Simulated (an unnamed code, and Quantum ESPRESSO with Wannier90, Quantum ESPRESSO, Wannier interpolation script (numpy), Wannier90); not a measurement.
## 1T MoBr2 monolayer in the unnamed code and in Quantum ESPRESSO with Wannier90

Aim: run one cell of 1T MoBr2 monolayer through two programs and see how far the Hall conductivities agree, and at what cost.

Main program and level: unnamed code, and Quantum ESPRESSO with Wannier90; PBE, plane waves, spinors with spin–orbit coupling; Wannier interpolation.

## 1. The starting structure

The cell holds 3 atoms: 1 Mo and 2 Br. Cell: a = 3.759 Å, b = 3.759 Å, c = 16.160 Å, α = 90.0°, β = 90.0°, γ = 120.0°. own sheet built from covalent radii, 13 A of vacuum; start for a relaxation. Vacuum lies along c.

 

## 2. Coarse relaxation

The built sheet is only a guess, so atoms and in-plane cell are relaxed first, cheaply: no spin–orbit coupling and a coarse mesh. The height of the cell is held.

input.yaml

```yaml
crystal:
  lattice:
    - [3.75928, 0.0, 0.0]
    - [-1.87964, 3.255632, 0.0]
    - [0.0, 0.0, 16.16]
  atoms:
    - { symbol: Mo, position: [0.0, 0.0, 0.5], spin: 2.0 }
    - { symbol: Br, position: [0.33333333, 0.66666667, 0.59783434] }
    - { symbol: Br, position: [0.66666667, 0.33333333, 0.40216566] }
magnetization:
  spin_polarized: true
kpoints:
  mp_grid: { grid: [5, 5, 1] }
scf:
  occupations: { method: fermi_dirac, width: 0.05 }
  max_iter: 100
hamiltonian:
  xc: pbe
relax:
  adjacent_minimum: "off"
  f_tol: 0.05
  max_steps: 40
  cell: { fix: [c, alpha, beta] }
```

On the command line:

```bash
$ dft run input.yaml --threads 4 --pin off --max-ram 10240MiB --backend cpu --events-out ev --progress --plain --runs-dir out
```

Numbers of over 12 decimals in the logs are rounded to 6 here.

The log of the run:

```text
Engine: dft, aarch64-unknown-linux-gnu
Pseudopotentials: kind: paw
Pseudopotential: Mo, paw, valence charge 14, recommended cutoff 420 eV (normal), Mo.paw
Pseudopotential: Br, paw, valence charge 7, recommended cutoff 420 eV (normal), Br.paw
Functional definition: PBE
  parameter kappa = 0.804
  parameter beta = 0.066725
[...]
F+E_penalty+E_count = -10522.48744012 eV   max|allowed force component| = 5.804e-3 eV/Å   (the final SCF, on the basis selected at the relaxed cell)
  cell:  # Å, volume = 194.8843 Å³
    - [3.731663, 0, 0]
    - [-1.865831, 3.231715, 0]
    - [0, 0, 16.16]
  atoms:
    - { symbol: Mo, position: [0, 0, 0.500000] }
    - { symbol: Br, position: [0.333333, 0.666667, 0.594652] }
    - { symbol: Br, position: [0.666667, 0.333333, 0.405348] }
[key lines of the parts left out:]
SCF converged after 5 iterations
Magnetization: 1.9997 μB (14.9998 up, 13.0002 down)
Free energy (F): -10522.487440 eV
Fermi energy:    1.199521 eV
P = ⅓ Tr σ = 0.0055 GPa (0.055 kbar)
```

The job ended after 3.7 s (4 threads of Arm Neoverse V2, shared host; peak memory 0.46 GiB; 13 s of CPU time).

Step by step:

```
step  energy less that of the first step (eV)  largest force component (eV/Å)  pressure (GPa)  volume (Å³)
   1                                   0.0000                          0.4419           -1.06       197.78
   2                                   0.0117                          0.6006            1.22       195.07
   3                                  -0.0324                          0.0435           -0.12       195.44
   4                                  -0.0328                          0.0058            0.00       194.88
  5*                                  -0.0326                          0.0058            0.01       194.88
```

Relaxation steps marked * repeat the geometry before them on a plane-wave basis chosen anew for their cell, so energy and pressure can jump there. Relaxation step 2 was tried and not accepted.

Forces are held to the 12 operations that the run works with; a distortion that breaks them can't arise in this run.

```
cell as run  before  after  change
      a (Å)   3.759  3.732  -0.7 %
      b (Å)   3.759  3.732  -0.7 %
```

The atoms that moved most (Å, along periodic axes as changes of fractional coordinates times the final cell, across vacuum about the mean position):

```
atom     dx     dy      dz  length
 Br2  0.000  0.000  -0.051   0.051
 Br3  0.000  0.000   0.051   0.051
```

The relaxed structure:

```
Mo Br
1.0
     3.73166    0.00000    0.00000
    -1.86583    3.23171    0.00000
     0.00000    0.00000   16.16000
Mo Br
1 2
Cartesian
  0.0000 0.0000 8.0800
  0.0000 2.1545 9.6096
  1.8658 1.0772 6.5504
```

## 3. Relaxation

A finer mesh and a tighter force limit carry the relaxation on; a new start also renews the basis for the changed cell.

input.yaml, the sections that differ from step 2:

```yaml
crystal:
  lattice:
    - [3.7316626781, 0.0, 0.0]
    - [-1.8658313391, 3.2317146776, 0.0]
    - [0.0, 0.0, 16.16]
  atoms:
    - { symbol: Mo, position: [0.0, 0.0, 0.5], spin: 2.0 }
    - { symbol: Br, position: [0.3333333333, 0.6666666667, 0.5946522488] }
    - { symbol: Br, position: [0.6666666667, 0.3333333333, 0.4053477512] }
kpoints:
  mp_grid: { grid: [7, 7, 1] }
relax:
  adjacent_minimum: "off"
  f_tol: 0.01
  max_steps: 60
  cell: { fix: [c, alpha, beta] }
# magnetization, scf, hamiltonian: as in step 2
```

The log of the run:

```text
[...]
Crystal: 3 atoms, lattice volume = 194.884 Å³
Basis set: ecut = 420 eV, 3847 PW (Γ), exchange–correlation on 50×50×240 points (8 copies of the dense FFT grid, shifted against one another)
Bands: 19, of which v1, the nominal top of the filled ones, is band 14 counted from 1 (13 counted from 0)
Symmetry: 12 space group operations
[...]
P = ⅓ Tr σ = -0.0216 GPa (-0.216 kbar)
--- Relaxed structure (3 steps of the walk, 3 accepted, 1 SCFs on fresh bases) ---
[...]
cell:  # Å, volume = 193.4565 Å³
    - [3.717968, 2.87615824398148e-11, 0]
    - [-1.858984, 3.219855, 0]
    - [0, 0, 16.16]
  atoms:
    - { symbol: Mo, position: [0, 0, 0.500000] }
    - { symbol: Br, position: [0.333333, 0.666667, 0.595467] }
    - { symbol: Br, position: [0.666667, 0.333333, 0.404533] }
[key lines of the parts left out:]
SCF converged after 6 iterations
Magnetization: 1.9995 μB (14.9997 up, 13.0003 down)
Free energy (F): -10522.512447 eV
Fermi energy:    1.216296 eV
```

Run time: 3.6 s. Hardware: 4 threads; peak memory 0.47 GiB; 13 s of CPU time.

Step by step:

```
step  energy less that of the first step (eV)  largest force component (eV/Å)  pressure (GPa)  volume (Å³)
   1                                   0.0000                          0.0259           -0.01       194.88
   2                                  -0.0005                          0.0223           -0.07       193.89
   3                                  -0.0006                          0.0059           -0.02       193.46
  4*                                  -0.0006                          0.0059           -0.02       193.46
```

Relaxation steps marked * repeat the geometry before them on a plane-wave basis chosen anew for their cell, so energy and pressure can jump there.

Forces are held to the 12 operations that the run works with; a distortion that breaks them can't arise in this run.

```
cell as run  before  after  change
      a (Å)   3.732  3.718  -0.4 %
      b (Å)   3.732  3.718  -0.4 %
```

The atoms that moved most (Å, along periodic axes as changes of fractional coordinates times the final cell, across vacuum about the mean position):

```
atom     dx     dy      dz  length
 Br2  0.000  0.000   0.013   0.013
 Br3  0.000  0.000  -0.013   0.013
```

Final coordinates:

```xyz
3
Lattice="3.7180 0.0000 0.0000 -1.8590 3.2199 0.0000 0.0000 0.0000 16.1600" Properties=species:S:1:pos:R:3
Mo    0.0000    0.0000    8.0800
Br    0.0000    2.1466    9.6227
Br    1.8590    1.0733    6.5373
```

The relaxations use PAW potentials, the runs below norm-conserving ones.

## 4. The state with spin–orbit coupling, the unnamed code

Without spin–orbit coupling the anomalous Hall conductivity of a collinear magnet vanishes, so the run uses two-component states. It also sets the energy scale for the windows of the Wannier step. With the coupling on, the direction of the moments lowers the symmetry and decides which components may be finite. A path through the zone is solved too, as a test for the model.

Starting order: parallel moments, majority spin along (0.00, 0.00, 1.00).

input.yaml

```yaml
crystal:
  lattice:
    - [3.7179678654, 0.0, 0.0]
    - [-1.8589839327, 3.2198546218, 0.0]
    - [0.0, 0.0, 16.16]
  atoms:
    - { symbol: Mo, position: [0.0, 0.0, 0.5], spin: 2.0, spin_axis: [0.0, 0.0, 1.0] }
    - { symbol: Br, position: [0.3333333333, 0.6666666667, 0.5954671923] }
    - { symbol: Br, position: [0.6666666667, 0.3333333333, 0.4045328077] }
kpoints:
  mp_grid: { grid: [7, 7, 1] }
  band_path:
    path:
      - [0.0, 0.0, 0.0]
      - [0.5, 0.0, 0.0]
      - [0.3333333333, 0.3333333333, 0.0]
      - [0.0, 0.0, 0.0]
    npoints: 15
scf:
  occupations: { method: fermi_dirac, width: 0.05 }
  n_extra_bands: 10
  max_iter: 120
hamiltonian:
  xc: pbe
  pseudopotentials: { kind: nc_fr }
magnetization:
  noncollinear: true
  spin_orbit: true
basis:
  ecutwfc: 870.0
output:
  write_bands: true
  eigenvalues: true
checkpoint:
  write: ck
```

The log of the run:

```text
Warning: basis.ecutwfc = 870 eV is below the records' recommended 1088.45545 eV, and the density's cutoff is lower with it unless basis.ecutrho_ratio is high enough to keep the records' density cutoff: compare with a run at a higher cutoff
[...]
Crystal: 3 atoms, lattice volume = 193.456 Å³
Basis set: ecut = 870 eV, 11231 PW (Γ)
[...]
k-point 0: bands = [... 24 lower, -0.3091, -0.2999, -0.0127, 0.9823, 0.9926, 1.3208, 2.2832, 2.4158, ... 6 higher]
  k-point 1: bands = [... 24 lower, -0.3512, 0.0412, 0.2789, 0.8979, 1.3513, 1.5851, 1.9284, 2.3202, ... 6 higher]
  k-point 2: bands = [... 24 lower, -0.6418, 0.4730, 0.5293, 0.6989, 1.9474, 2.0823, 2.1521, 2.4140, ... 6 higher]
  k-point 7: bands = [... 24 lower, 0.0867, 0.4231, 0.7433, 1.5467, 1.7065, 2.2691, 2.3186, 2.8038, ... 6 higher]
[key lines of the parts left out:]
SCF converged after 13 iterations
Magnetization: |M| = 1.9935 μB,  M = (+0.0000, -0.0000, +1.9935) μB
Free energy (F): -2768.704197 eV
Fermi energy:    1.266846 eV
```

Run time: 41 s. Hardware: 4 threads; peak memory 1.7 GiB.

This step gave:

```
Fermi energy  : 1.267 eV
magnetization : 1.994 μB
```

The run ends ferromagnetic, in the typed pattern.

The cutoff lies under the one recommended for these potentials, to save time; total energies need not be converged at it.

## 5. Topological invariants

The run restarts from the converged density, follows the filled states over planes of the zone, and reads parities where the symmetry of the state allows it.

input.yaml, the sections that differ from step 4:

```yaml
kpoints:
  mp_grid: { grid: [7, 7, 1] }
checkpoint:
  read: ck
output:
  topological_invariants: true
# crystal, scf, hamiltonian, magnetization, basis: as in step 4
```

The log of the run:

```text
[...]
Crystal: 3 atoms, lattice volume = 193.456 Å³
Basis set: ecut = 870 eV, 11231 PW (Γ)
Bands: 38, of which v1, the nominal top of the filled ones, is band 28 counted from 1 (27 counted from 0)
Symmetry: 6 space group operations + 6 with time reversal
[...]
k-points: 8 of 49 (time reversal used)
[...]
smallest direct gap kept (no minimum is searched for): 0.0102 eV, known to 1.7e-4 eV, at k = (0.0000, 0.0000, 0.0000) in reciprocal vectors
  plane       C
  k3 = 0      –   in a cell that reaches it, or an image of one, bands 28 and 29 are not found separated: smallest gap kept 0.0102 eV, known to 1.7e-4 eV, at k = (0.0000, 0.0000, 0.0000) in reciprocal vectors
[key lines of the parts left out:]
Converged-ψ floor refinement (derivative, response, wavefunction or occupation consumer): ⟨swp⟩=9.0  Hψ=1202  notcnv=0
SCF converged after 3 iterations
Magnetization: |M| = 1.9935 μB,  M = (+0.0000, -0.0000, +1.9935) μB
Free energy (F): -2768.704197 eV
Fermi energy:    1.266842 eV
```

It took 36 s on 4 threads; peak memory 3.3 GiB; 2.2 min of CPU time.

Planes of the zone:

```
normal   place                         result
    b3  centre  bands touch or are unresolved
```

The lowest 28 bands and the next ones touch, or come too close for this mesh to tell, so no index of the whole zone is read.

## 6. The Wannier set

The dense sums are done on a tight-binding model made from this coarse mesh. The frozen window covers the Fermi energy, where the model has to be best; the outer window reaches high to give the trial orbitals states to project on.

Trial orbitals: Mo 5s, Mo 4d, Br 4s and Br 4p (28 spinor functions). The windows are counted from the Fermi energy of the run before: outer to 10.4 eV above it, frozen to 1.9 eV.

input.yaml, the sections that differ from step 5:

```yaml
checkpoint:
  read: ck
  post_process_only: true
output:
  wannier:
    kmesh: [4, 4, 1]
    projections:
      - { species: Mo, l: s, shell: 5 }
      - { species: Mo, l: d, shell: 4 }
      - { species: Br, l: s, shell: 4 }
      - { species: Br, l: p, shell: 4 }
    seedname: w
    disentanglement:
      window: [-16.36, 11.63]
      frozen_window: [-16.36, 3.16]
      conv_tol: 1.0e-07
      mix: 1.0
    minimise: true
    conv_tol: 1.0e-05
    max_iter: 1500
    write_tb: true
    ahc: { kmesh: [16, 16, 1], sigma_tolerance_s_per_cm: 25.0 }
# crystal, kpoints, scf, hamiltonian, magnetization, basis: as in step 5
```

The log of the run:

```text
[...]
Crystal: 3 atoms, lattice volume = 193.456 Å³
Basis set: ecut = 870 eV, 11231 PW (Γ)
Bands: 38, of which v1, the nominal top of the filled ones, is band 28 counted from 1 (27 counted from 0)
Symmetry: 6 space group operations + 6 with time reversal
[...]
k-points: 8 of 49 (time reversal used)
Projection manifold: j_resolved (fully-relativistic pseudo-atomic orbitals)
[...]
WARN: <dir> 846 periodic images of 840 elements of H(R) lie 4.88e-4 to 1.95e-3 Å beyond their element's nearest image, near the 9.77e-4 Å window within which an element is shared among its images; whether they share it moves the interpolated H(k) by 1.3e-1 eV (Frobenius norm, root mean square over the Brillouin zone); at the model's own mesh points H(k) does not change
[key lines of the parts left out:]
Magnetization: |M| = 1.9935 μB,  M = (+0.0000, -0.0000, +1.9935) μB
Free energy (F): -2768.704197 eV
Fermi energy:    1.266846 eV
```

Run time: 62 s. Hardware: 4 threads; peak memory 2 GiB.

This step gave:

```
gauge-invariant spread                         : 35.46 Å²
total spread                                   : 40.54 Å²
line searches of the spread                    : 51
subspace iterations                            : 25
mean miss of frozen states between mesh points : 0.008265 eV
```

The run warns that some states missed the solver's threshold; the test on the path below shows whether that reached the model.

(Part 1 of 3 ends here.)

[Logs and program files are shortened in this print: banners, set-up blocks, solver, clock and traceback lines can be left out without a mark of their own.]

[Logs are printed without paths, hosts, clocks, repeated set-up lines and the standing remarks that a program may print on its own settings, such as how far it seeks lower states.]

[Hosts, paths, dates, database ids (printed as entryN), source tags and the programs' standing remarks are cut or masked in the printed files.]

[Where a cell is said to come from a database of computed structures, the database is the Materials Project.]

[Lattice constants of own cells that a recipe calls measured were typed without a cited source.]

[This study's Quantum ESPRESSO runs used version 7.5.]
